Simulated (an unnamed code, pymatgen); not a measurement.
# From a powder pattern to the unit cell

Radiation: neutrons of λ = 1.225 Å. One phase. Its formula is Hf4MgRu.

Simulated with pymatgen: kinematic powder neutron diffraction, constant wavelength, bound coherent scattering lengths of natural elements, Lorentz factor 1/(sin² θ cos θ), nuclear scattering alone; isotropic B of 0.79 Å² (Hf), 1.07 Å² (Ru) and 1.35 Å² (Mg). Listed are lines of intensity 2 or more between 2° and 40°.

2θ in degrees (relative intensity): 26.278 (8.2), 27.062 (100), 29.985 (12), 30.323 (31), 33.623 (47), 33.929 (37)

Find the lattice, the cell and the symmetry.

A cell with tetragonal axes accounts for every line: 1/d² = (h² + k²)/a² + l²/c². Least squares over the listed lines gives 1/a² = 0.022298 and 1/c² = 0.034434 Å⁻².

| 2θ (°) | 1/d² obs | hkl | 1/d² calc |
| --- | --- | --- | --- |
| 26.278 | 0.13773 | 002 | 0.13774 |
| 27.062 | 0.14592 | 211 | 0.14592 |
| 29.985 | 0.17838 | 220 | 0.17838 |
| 30.323 | 0.18233 | 112 | 0.18233 |
| 33.623 | 0.22298 | 310 | 0.22298 |
| 33.929 | 0.22693 | 202 | 0.22693 |

Cell: a = 6.6968 Å, c = 5.3890 Å; volume 241.7 Å³.

All indices obey h+k+l=2n, so the lattice is body-centred (I). The space group sets no further condition on zones or rows. Absences alone leave I4, I-4, I4/m, I422, I4mm, I-4m2, I-42m and I4/mmm; intensities must choose among them. The listed lines don't settle it: they also obey conditions that the true group lacks (for one, 0kl: l=2n), since the lines that break them are weak, overlapped or out of range. Groups such as I4cm, I-4c2 and I4/mcm, each with conditions of its own, can't be excluded from this list.

In the model, 2 formula units of Hf4MgRu fill the cell, 20.1 Å³ a site, density 11.53 g/cm³.

Structure used (Hf4MgRu, I422 (no. 97)):

```
site  atom       x       y    z
  8j    Hf  0.8397  0.6603  1/4
  2a    Ru       0       0    0
  2b    Mg       0       0  1/2
```

The structure is made up (other elements in a known structure type) and was relaxed with DFT (r2SCAN) in that symmetry; it need not be stable.

Run times and hardware (Hf4MgRu), all on 4 threads of Intel Xeon Platinum 8581C at 2.10GHz (Emerald Rapids), shared host:

| program | run | level | atoms | k-mesh | cutoff | wall time |
| --- | --- | --- | --- | --- | --- | --- |
| pymatgen | neutron powder pattern | – | – | – | – | 1.2 s |
| unnamed code | cell relaxation | r2SCAN | 6 | 6×6×6 | 500 eV | 47 s |

[Logs are printed without paths, hosts, clocks, repeated set-up lines and the standing remarks that a program may print on its own settings, such as how far it seeks lower states.]

[A formula made up here can match a known compound.]
